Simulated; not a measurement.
# Liquid 96GeO2-4CaO (mol %) at 2500 K (71 atoms): cheaper and dearer calculations compared, part 2 of 4

One fixed geometry of liquid 96GeO2-4CaO (mol %) at 2500 K (71 atoms) is solved on a ladder of settings. A setting counts as converged where the r.m.s. difference of forces stays under 1 % of the r.m.s. force.

Kohn-Sham DFT, PBE, PAW (set soft_2), plane waves.

The cell: 23 Ge, 1 Ca and 47 O. The starting topology of bonds comes from the classical model. The Brillouin zone is sampled at Γ only, in a cell whose shortest periodic width is 10 Å.

So far. Step 3 (Own harder PAW set (930 eV)): Forces differ from the reference by 19 meV/Å r.m.s., 0.69 % of their size; the pressure by -0.15 GPa.

## 4. Spin polarised

Spin is switched on, but no starting moments are typed.

This step: Kohn-Sham DFT, PBE, PAW (set soft_2), plane waves.

Contents of input.yaml:

```yaml
crystal:
  lattice:
    - [10.367, 0.0, 0.0]
    - [0.0, 10.367, 0.0]
    - [0.0, 0.0, 10.367]
  atoms:
    [... the 71 atom lines of step 2 ...]
kpoints:
  mp_grid: { grid: [1, 1, 1] }
hamiltonian:
  xc: pbe
scf:
  occupations: { method: fermi_dirac, width: 0.025 }
  lower_state_search: "off"
output:
  forces: true
  stress: true
  populations: true
  dos:
    method: { smearing: { sigma: 0.15 } }
    de: 0.1
    projected: { site_lists: { Ca: [Ca], Ge: [Ge], O: [O] } }
  eigenvalues: true
magnetization:
  spin_polarized: true
```

Command:

```console
$ dft run input.yaml --threads 4 --pin off --max-ram 8192MiB --backend cpu --events-out ev --progress --plain --runs-dir out
```

Numbers of over 12 decimals in the logs are rounded to 6 here.

Log:

```text
[...]
Crystal: 71 atoms, lattice volume = 1114.190 Å³
Basis set: ecut = 420 eV, 21879 PW (Γ), exchange–correlation on 144×144×144 points (8 copies of the dense FFT grid, shifted against one another)
Bands: 378, of which v1, the nominal top of the filled ones, is band 307 counted from 1 (306 counted from 0)
Symmetry: 1 space group operations
[...]
k-points: 1
[...]
SCF iter   1: F=—  HF=-127261.101309 eV  |F-HF|=—  |Δ(HF+E_count)|=         —  Δρ=4.67e-2 (↑4.67e-2 ↓4.67e-2)  dr2=7.69e1  dr2_m=0.00e0  M=0.000 μB ∫|m|=0.000 μB  β_m=0.30  ethr=3.10e-3  ⟨swp⟩=7.0  Hψ=1614  notcnv=0  defer=31
[...]
spin=Collinear: Resta preconditioning applied to the charge; magnetization (m = ρ↑ − ρ↓) channel mixes plain (no charge-response kernel on spin).
SCF iter   2: F=—  HF=-127244.308418 eV  |F-HF|=—  |Δ(HF+E_count)|=    1.68e1  Δρ=2.71e-2 (↑2.71e-2 ↓2.71e-2)  dr2=2.34e1  dr2_m=0.00e0  M=0.000 μB ∫|m|=0.000 μB  β_m=0.45  ethr=3.10e-3  ⟨swp⟩=3.0  Hψ=578  notcnv=0  defer=64
SCF iter   3: F=—  HF=-127238.450492 eV  |F-HF|=—  |Δ(HF+E_count)|=    5.86e0  Δρ=9.43e-3 (↑9.43e-3 ↓9.43e-3)  dr2=2.53e0  dr2_m=0.00e0  M=0.000 μB ∫|m|=0.000 μB  β_m=0.59  ethr=3.10e-3  ⟨swp⟩=4.0  Hψ=1071  notcnv=0  defer=65
[...]
SCF iter  20: F=—  HF=-127238.186842 eV  |F-HF|=—  |Δ(HF+E_count)|=   4.00e-7  Δρ=1.85e-6 (↑1.85e-6 ↓1.85e-6)  dr2=1.63e-7  dr2_m=0.00e0  M=0.000 μB ∫|m|=0.000 μB  β_m=0.57  ethr=8.51e-11  ⟨swp⟩=2.0  Hψ=612  notcnv=0  defer=65
SCF iter  21: F=-127238.186842 eV  HF=-127238.186842 eV  |F-HF|=8.12e-9  |Δ(HF+E_count)|=   6.38e-8  Δρ=6.72e-7 (↑6.72e-7 ↓6.72e-7)  dr2=2.13e-8  dr2_m=0.00e0  M=0.000 μB ∫|m|=0.000 μB  ethr=1.63e-11  ⟨swp⟩=10.0  Hψ=1716  notcnv=0
SCF 1 converged in 21 iterations: F = -127238.186842 eV  dr2 = 2.13e-8
[...]
SCF converged after 21 iterations
Magnetization: 0.0000 μB (307.0000 up, 307.0000 down)
Absolute magnetization: 0.0000 μB (∫|ρ↑−ρ↓|)
[...]
Per-site moments (μB) at R_I (Å): [(0.0, 0.652572), (0.0, 0.702754), (0.0, 0.625965), (0.0, 0.701154), (0.0, 0.704448), (0.0, 0.660786), (0.0, 0.658390), (0.0, 0.665829), [...]
Free energy (F): -127238.186842 eV
[...]
Internal energy: -127238.186400 eV  (E = F + TS)
E sigma→0 (E₀):  -127238.186621 eV
Entropy (-TS):   -0.000442 eV (-0.006 meV/atom)
Fermi energy:    4.259433 eV
[...]
Σ components = -127238.186842   (vs F -127238.186842, Δ=0.00e0)
--- Forces (eV/Å), atoms counted from 1 ---
  atom   1  Ge     0.97911412    -2.79423146     5.68225016
  atom   2  Ge     0.74873748    -3.94007633    -0.07690945
  atom   3  Ge     2.13757703    -3.79198238    -7.83086865
  atom   4  Ge     1.73170917    -0.34264677     2.64369424
[...]
atom  71  O      2.72236518    -3.37369304    -0.10262181
  max |Σ_I F_I| component: 3.10e-5 eV/Å
--- Stress (GPa, compression-positive) ---
        3.895281      -1.380559      -1.610610
       -1.380559       8.134642       2.377563
       -1.610610       2.377563       7.799641
  P = ⅓ Tr σ = 6.6099 GPa (66.099 kbar)
--- Band table (eV) ---
[...]
--- Löwdin populations: 71 sites ---
  site symbol       q [e]    m [muB]
     0     Ge     12.3769     0.0000
     1     Ge     12.4833     0.0000
     2     Ge     12.3834     0.0000
[...]
70      O      6.7468     0.0000
  spilling = 0.005419 (of n_electrons = 614.000000)
```

It took 16 s on 4 threads of Intel Xeon 6975P-C (Granite Rapids), shared host; peak memory 2.3 GiB.

The program notes that spin was on with no starting moments.

Keys that differ from the reference: magnetization.spin_polarized = true and scf.lower_state_search = "off".

Forces differ from the reference by 0.015 meV/Å r.m.s., 6.0e-4 % of their size. The run ended on the unpolarised solution; from a start without moments that doesn't show that none is preferred.

Numbers from this run:

* free energy: -127238.1868 eV
* free energy per atom: -1792.0871 eV/atom
* SCF cycles: 21
* pressure: 6.61 GPa
* r.m.s. force component: 2.735 eV/Å
* longest force: 10.55 eV/Å
* Fermi energy: 4.259 eV
* gap (highest filled to lowest empty level): 0.3784 eV
* spilling of the projection: 0.005419

Length of the force by element and coordination:

```csv
element,coordination,atoms,mean length of the force (eV/Å),spread,least,most
Ca,all,1,0.782,0,0.782,0.782
Ge,all,23,5.31,2.06,2.92,8.96
Ge,3,1,6.41,0,6.41,6.41
Ge,4,18,5.27,2.10,2.97,8.96
Ge,5,4,5.23,2.03,2.92,8.38
O,all,47,3.62,2.21,0.533,10.6
O,2,40,3.38,2.07,0.533,10.6
O,3,7,4.98,2.51,1.15,7.75
```

Löwdin charges by element and coordination (they lack the spilled electrons, 0.047 e an atom on average):

```csv
element,coordination,atoms,mean charge (e),spread,least,most
Ca,all,1,1.81,0,1.81,1.81
Ge,all,23,1.58,0.0511,1.49,1.70
Ge,3,1,1.62,0,1.62,1.62
Ge,4,18,1.59,0.0455,1.52,1.70
Ge,5,4,1.52,0.0305,1.49,1.56
O,all,47,-0.742,0.0334,-0.812,-0.679
O,2,40,-0.737,0.0282,-0.812,-0.685
O,3,7,-0.773,0.0428,-0.808,-0.679
```

Density of states as counts of states in windows of 1 eV (from the Fermi level), total and the larger projections:

```csv
from (eV),to (eV),total up,total down,O p,Ge p,Ge s
-10,-9,4.9,4.9,5.8,0.7,2.6
-9,-8,6.8,6.8,8.5,1.5,2.5
-8,-7,5.9,5.9,7.8,1.8,1.4
-7,-6,9.8,9.8,14.3,4.0,0.6
-6,-5,13.7,13.7,20.5,5.1,0.6
-5,-4,17.0,17.0,27.9,3.8,0.4
-4,-3,20.7,20.7,36.8,2.4,0.4
-3,-2,27.1,27.1,50.8,1.6,0.3
-2,-1,23.7,23.7,45.2,0.9,0.2
-1,0,5.4,5.4,10.3,0.2,0.1
0,1,1.2,1.2,0.8,0.1,1.1
1,2,2.5,2.5,1.7,0.5,2.1
2,3,5.1,5.1,2.9,1.9,3.9
3,4,6.2,6.2,2.3,2.6,2.8
4,5,9.3,9.3,3.3,5.3,3.4
```

Between -26 and -10 eV lie 320 more states.

The levels nearest the highest filled one (over half full), pooled over k-points and spins:

```csv
level less the highest filled one (eV),occupation
-0.580,1
-0.580,1
-0.258,1
-0.258,1
0,0.999
0,0.999
0.378,0.001
0.378,0.001
1.28,0
1.28,0
1.84,0
1.84,0
```

## 5. Functional r2SCAN (500 eV)

The meta-GGA r2SCAN uses the kinetic energy density as well as the density and its gradient. Besides, the cutoff goes from 420 to 500 eV.

This step: Kohn-Sham DFT, r2SCAN, PAW (set soft_2), plane waves.

input.yaml, the sections that differ from step 4:

```yaml
hamiltonian:
  xc: r2scan
scf:
  occupations: { method: fermi_dirac, width: 0.025 }
output:
  forces: true
  stress: true
  populations: true
  dos:
    method: { smearing: { sigma: 0.1 } }
    de: 0.1
    projected: { site_lists: { Ca: [Ca], Ge: [Ge], O: [O] } }
  eigenvalues: true
# crystal, kpoints: as in step 4
# magnetization: removed
```

Log:

```text
[...]
Crystal: 71 atoms, lattice volume = 1114.190 Å³
Basis set: ecut = 500 eV, 28353 PW (Γ), exchange–correlation on 320×320×320 points (64 copies of the dense FFT grid, shifted against one another)
Bands: 378, of which v1, the nominal top of the filled ones, is band 307 counted from 1 (306 counted from 0)
Symmetry: 1 space group operations
[...]
k-points: 1
[...]
SCF iter   1: F=—  HF=-127482.592392 eV  |F-HF|=—  |Δ(HF+E_count)|=         —  Δρ=1.04e-2  dr2=9.90e-1  dr2_τ=4.00e0  ethr=1.77e-3  ⟨swp⟩=7.0  Hψ=1611  notcnv=0  defer=29
[...]
SCF iter   9: F=—  HF=-127483.466509 eV  |F-HF|=—  |Δ(HF+E_count)|=   1.58e-6  Δρ=6.89e-6  dr2=5.12e-7  dr2_τ=5.53e-8  ethr=5.24e-10  ⟨swp⟩=2.0  Hψ=503  notcnv=0  defer=65
SCF iter  10: F=-127483.466510 eV  HF=-127483.466510 eV  |F-HF|=4.50e-8  |Δ(HF+E_count)|=   4.24e-7  Δρ=3.00e-6  dr2=9.64e-8  dr2_τ=1.18e-8  ethr=1.63e-11  ⟨swp⟩=12.0  Hψ=1845  notcnv=0
SCF 1 converged in 10 iterations: F = -127483.466510 eV  dr2 = 9.64e-8
[...]
SCF converged after 10 iterations
Free energy (F): -127483.466510 eV
[...]
Internal energy: -127483.466510 eV  (E = F + TS)
E sigma→0 (E₀):  -127483.466510 eV
Entropy (-TS):   -0.000000 eV (-0.000 meV/atom)
Fermi energy:    4.096795 eV
[...]
Σ components = -127483.466510   (vs F -127483.466510, Δ=0.00e0)
--- Forces (eV/Å), atoms counted from 1 ---
  atom   1  Ge     0.80138262    -2.96456863     5.45353353
  atom   2  Ge     0.60446239    -4.14831225    -0.36823266
  atom   3  Ge     2.12818326    -3.82112119    -7.80237810
  atom   4  Ge     1.89499326    -0.56009000     2.55297859
[...]
atom  71  O      2.81247731    -3.32055916     0.22571469
  max |Σ_I F_I| component: 9.71e-5 eV/Å
--- Stress (GPa, compression-positive) ---
       -1.519505      -1.323696      -1.670928
       -1.323697       2.379114       2.113098
       -1.670928       2.113092       2.035648
  P = ⅓ Tr σ = 0.9651 GPa (9.651 kbar)
--- Band table (eV) ---
[...]
--- Löwdin populations: 71 sites ---
  site symbol       q [e]
     0     Ge     12.3002
     1     Ge     12.4092
     2     Ge     12.3079
[...]
70      O      6.7821
  spilling = 0.005537 (of n_electrons = 614.000000)
```

Run time: 20 s. Hardware: 4 threads; peak memory 3.2 GiB; 74 s of CPU time.

Forces differ from the reference by 204 meV/Å r.m.s., 7.4 % of their size; the pressure by -5.6 GPa and the gap by +0.45 eV.

## 6. Dispersion D4

Semilocal functionals miss long-range dispersion, so a term for it is added. Such a term doesn't depend on the density, so the levels stay.

This step: Kohn-Sham DFT, PBE+D4, PAW (set soft_2), plane waves.

input.yaml: that of step 5 with these lines changed.

```diff
@@ -10,3 +10,4 @@
 hamiltonian:
-  xc: r2scan
+  xc: pbe
+  dispersion: d4
 scf:
```

Log:

```text
[...]
Crystal: 71 atoms, lattice volume = 1114.190 Å³
Basis set: ecut = 420 eV, 21879 PW (Γ), exchange–correlation on 144×144×144 points (8 copies of the dense FFT grid, shifted against one another)
Bands: 378, of which v1, the nominal top of the filled ones, is band 307 counted from 1 (306 counted from 0)
Symmetry: 1 space group operations
[...]
k-points: 1
[...]
SCF iter   1: F=—  HF=-127249.756709 eV  |F-HF|=—  |Δ(HF+E_count)|=         —  Δρ=4.65e-3  dr2=2.33e-1  ethr=1.77e-3  ⟨swp⟩=7.0  Hψ=1618  notcnv=0  defer=10
[...]
SCF iter  10: F=—  HF=-127249.716073 eV  |F-HF|=—  |Δ(HF+E_count)|=   3.38e-7  Δρ=3.08e-6  dr2=1.03e-7  ethr=1.63e-11  ⟨swp⟩=15.0  Hψ=1746  notcnv=0
SCF iter  11: F=-127249.716073 eV  HF=-127249.716073 eV  |F-HF|=1.75e-9  |Δ(HF+E_count)|=   5.97e-8  Δρ=1.77e-6  dr2=3.44e-8  ethr=1.63e-11  ⟨swp⟩=5.0  Hψ=1157  notcnv=0
WARN: dispersion: an atom stands within reach of a switch of its C6 between two reference coordination numbers of its element: through that C6 alone, e_disp changes by 0.025 eV or more while the distances to its neighbours run over a stretch of 0.05 Å that contains this geometry (sites counted from 0 in the run's list of atoms or, [...]
SCF 1 converged in 11 iterations: F = -127249.716073 eV  dr2 = 3.44e-8
[...]
SCF converged after 11 iterations
Free energy (F): -127249.716073 eV
[...]
Internal energy: -127249.715631 eV  (E = F + TS)
E sigma→0 (E₀):  -127249.715852 eV
Entropy (-TS):   -0.000442 eV (-0.006 meV/atom)
Fermi energy:    4.259412 eV
[...]
Σ components = -127249.716073   (vs F -127249.716073, Δ=0.00e0)
--- Forces (eV/Å), atoms counted from 1 ---
  atom   1  Ge     0.97002273    -2.73511637     5.72396730
  atom   2  Ge     0.70578288    -3.98880100    -0.18011155
  atom   3  Ge     2.09576601    -3.83731476    -7.70460332
  atom   4  Ge     1.79574409    -0.37081136     2.66433713
[...]
atom  71  O      2.71831743    -3.37523820    -0.09551596
  max |Σ_I F_I| component: 3.51e-5 eV/Å
--- Stress (GPa, compression-positive) ---
        2.399124      -1.384194      -1.542752
       -1.384194       6.624067       2.371856
       -1.542752       2.371856       6.357972
  P = ⅓ Tr σ = 5.1271 GPa (51.271 kbar)
--- Band table (eV) ---
[...]
--- Löwdin populations: 71 sites ---
  site symbol       q [e]
     0     Ge     12.3769
     1     Ge     12.4833
     2     Ge     12.3834
[...]
70      O      6.7468
  spilling = 0.005419 (of n_electrons = 614.000000)
```

Run time: 8.5 s. Hardware: 4 threads; peak memory 1.5 GiB; 31 s of CPU time.

The program notes that the dispersion model switches parameters near this geometry.

Forces differ from the reference by 31 meV/Å r.m.s., 1.2 % of their size; the pressure by -1.5 GPa. The program warns that the dispersion model switches parameters near this geometry, so part of the change in forces and pressure may be an artefact.

## 7. Functional RPBE

This functional strengthens the gradient correction of exchange, which tends to weaken binding against PBE.

This step: Kohn-Sham DFT, RPBE, PAW (set soft_2), plane waves.

input.yaml, the sections that differ from step 6:

```yaml
hamiltonian:
  xc: rpbe
output:
  forces: true
  stress: true
  populations: intrinsic
  dos:
    method: { smearing: { sigma: 0.08 } }
    de: 0.1
    projected: { site_lists: { Ca: [Ca], Ge: [Ge], O: [O] } }
  eigenvalues: true
# crystal, kpoints, scf: as in step 6
```

Log:

```text
[...]
Crystal: 71 atoms, lattice volume = 1114.190 Å³
Basis set: ecut = 420 eV, 21879 PW (Γ), exchange–correlation on 144×144×144 points (8 copies of the dense FFT grid, shifted against one another)
Bands: 378, of which v1, the nominal top of the filled ones, is band 307 counted from 1 (306 counted from 0)
Symmetry: 1 space group operations
[...]
k-points: 1
[...]
SCF iter   1: F=—  HF=-127458.151086 eV  |F-HF|=—  |Δ(HF+E_count)|=         —  Δρ=6.21e-3  dr2=4.19e-1  ethr=1.77e-3  ⟨swp⟩=7.0  Hψ=1617  notcnv=0  defer=13
[...]
SCF iter  10: F=—  HF=-127458.068218 eV  |F-HF|=—  |Δ(HF+E_count)|=   3.20e-7  Δρ=3.38e-6  dr2=1.11e-7  ethr=1.63e-11  ⟨swp⟩=13.0  Hψ=1719  notcnv=0
SCF iter  11: F=-127458.068218 eV  HF=-127458.068218 eV  |F-HF|=7.84e-9  |Δ(HF+E_count)|=   7.20e-8  Δρ=1.49e-6  dr2=2.35e-8  ethr=1.63e-11  ⟨swp⟩=4.0  Hψ=977  notcnv=0
SCF 1 converged in 11 iterations: F = -127458.068218 eV  dr2 = 2.35e-8
[...]
SCF converged after 11 iterations
Free energy (F): -127458.068218 eV
[...]
Internal energy: -127458.068069 eV  (E = F + TS)
E sigma→0 (E₀):  -127458.068143 eV
Entropy (-TS):   -0.000148 eV (-0.002 meV/atom)
Fermi energy:    4.466422 eV
[...]
Σ components = -127458.068218   (vs F -127458.068218, Δ=0.00e0)
--- Forces (eV/Å), atoms counted from 1 ---
  atom   1  Ge     1.04306844    -2.81521135     5.79675111
  atom   2  Ge     0.77803849    -3.98107082     0.00909883
  atom   3  Ge     2.14099056    -3.85404950    -7.94892514
  atom   4  Ge     1.70652227    -0.30287730     2.71220522
[...]
atom  71  O      2.78488916    -3.46157856    -0.22754884
  max |Σ_I F_I| component: 3.78e-5 eV/Å
--- Stress (GPa, compression-positive) ---
        6.659750      -1.429713      -1.610608
       -1.429713      11.023198       2.480026
       -1.610608       2.480026      10.698021
  P = ⅓ Tr σ = 9.4603 GPa (94.603 kbar)
--- Band table (eV) ---
[...]
--- intrinsic populations: 71 sites ---
  site symbol       q [e]
     0     Ge     12.3751
     1     Ge     12.4816
     2     Ge     12.3827
[...]
70      O      6.8155
  spilling = 0.000000 (of n_electrons = 614.000000)
```

It took 8 s on 4 threads; peak memory 1.6 GiB.

Forces differ from the reference by 85 meV/Å r.m.s., 3.1 % of their size; the pressure by +2.9 GPa and the gap by +0.061 eV.

## 8. Cutoff 300 eV

The basis is cut, and this run measures the price in accuracy. It goes from 420 to 300 eV.

This step: Kohn-Sham DFT, PBE, PAW (set soft_2), plane waves.

input.yaml, the sections that differ from step 7:

```yaml
hamiltonian:
  xc: pbe
output:
  forces: true
  stress: true
  populations: true
  dos:
    method: { smearing: { sigma: 0.1 } }
    de: 0.1
    projected: { site_lists: { Ca: [Ca], Ge: [Ge], O: [O] } }
  eigenvalues: true
basis:
  ecutwfc: "300 eV"
# crystal, kpoints, scf: as in step 7
```

Log:

```text
Warning: basis.ecutwfc = 300 eV is below the records' recommended 420 eV, and the density's cutoff is lower with it unless basis.ecutrho_ratio is high enough to keep the records' density cutoff: compare with a run at a higher cutoff
[...]
Crystal: 71 atoms, lattice volume = 1114.190 Å³
Basis set: ecut = 300 eV, 13205 PW (Γ), exchange–correlation on 120×120×120 points (8 copies of the dense FFT grid, shifted against one another)
Bands: 378, of which v1, the nominal top of the filled ones, is band 307 counted from 1 (306 counted from 0)
Symmetry: 1 space group operations
[...]
k-points: 1
[...]
SCF iter   1: F=—  HF=-127214.190968 eV  |F-HF|=—  |Δ(HF+E_count)|=         —  Δρ=1.72e-2  dr2=9.83e-1  ethr=1.77e-3  ⟨swp⟩=7.0  Hψ=1601  notcnv=0  defer=5
[...]
SCF iter  10: F=-127214.057376 eV  HF=-127214.057376 eV  |F-HF|=1.62e-8  |Δ(HF+E_count)|=   9.23e-8  Δρ=2.13e-6  dr2=4.84e-8  ethr=1.63e-11  ⟨swp⟩=9.0  Hψ=1848  notcnv=0
SCF 1 converged in 10 iterations: F = -127214.057376 eV  dr2 = 4.84e-8
[...]
SCF converged after 10 iterations
Free energy (F): -127214.057376 eV
[...]
Internal energy: -127214.056665 eV  (E = F + TS)
E sigma→0 (E₀):  -127214.057021 eV
Entropy (-TS):   -0.000711 eV (-0.010 meV/atom)
Fermi energy:    4.240563 eV
[...]
--- Forces (eV/Å), atoms counted from 1 ---
  atom   1  Ge     1.08486608    -2.72535999     5.57189454
  atom   2  Ge     0.85636152    -3.99437407     0.10045369
  atom   3  Ge     2.09835969    -3.56796494    -7.63870388
  atom   4  Ge     1.68404563    -0.28594744     2.80755465
  atom   5  Ge     0.49270654     2.80127783     1.07545438
  atom   6  Ge     5.17198325    -5.32223457    -2.84105987
  atom   7  Ge     6.75002584     5.58025758     0.39692831
  atom   8  Ge     4.87215695    -3.20876824    -3.06559645
  atom   9  Ge    -7.04086637    -2.42025129    -4.61041348
  atom  10  Ge    -1.31016893     2.88955677     0.68887342
  atom  11  Ge     3.89013693     2.03683482     1.53613803
  atom  12  Ge    -5.04856966     1.24739995     0.39644982
  atom  13  Ge    -2.36572432    -2.09833284    -0.21850791
  atom  14  Ge     1.30781132    -1.56850211     3.54818820
[...]
atom  70  O     -0.76066483     0.70210365     0.61986883
  atom  71  O      2.80928828    -3.50712409    -0.12001464
  max |Σ_I F_I| component: 1.84e-4 eV/Å
--- Stress (GPa, compression-positive) ---
        4.336088      -1.401943      -1.530766
       -1.401943       8.867951       2.377326
       -1.530766       2.377325       8.474949
  P = ⅓ Tr σ = 7.2263 GPa (72.263 kbar)
--- Band table (eV) ---
[...]
--- Löwdin populations: 71 sites ---
  site symbol       q [e]
     0     Ge     12.3653
     1     Ge     12.4720
     2     Ge     12.3707
[...]
70      O      6.7575
  spilling = 0.005073 (of n_electrons = 614.000000)
```

It took 5.2 s on 4 threads; peak memory 1.1 GiB; 18 s of CPU time.

The program notes that the cutoff lies under the one recommended for these potentials.

Forces differ from the reference by 86 meV/Å r.m.s., 3.1 % of their size, over a tolerance of 1 %; the energy by +340 meV/atom, the pressure by +0.62 GPa and the gap by -0.027 eV. The setting is coarser than the default on purpose.

(Continued in part 3 of 4.)

[Logs are printed without paths, hosts, clocks, repeated set-up lines and the standing remarks that a program may print on its own settings, such as how far it seeks lower states.]

[Hosts, paths, dates, database ids (printed as entryN), source tags and the programs' standing remarks are cut or masked in the printed files.]
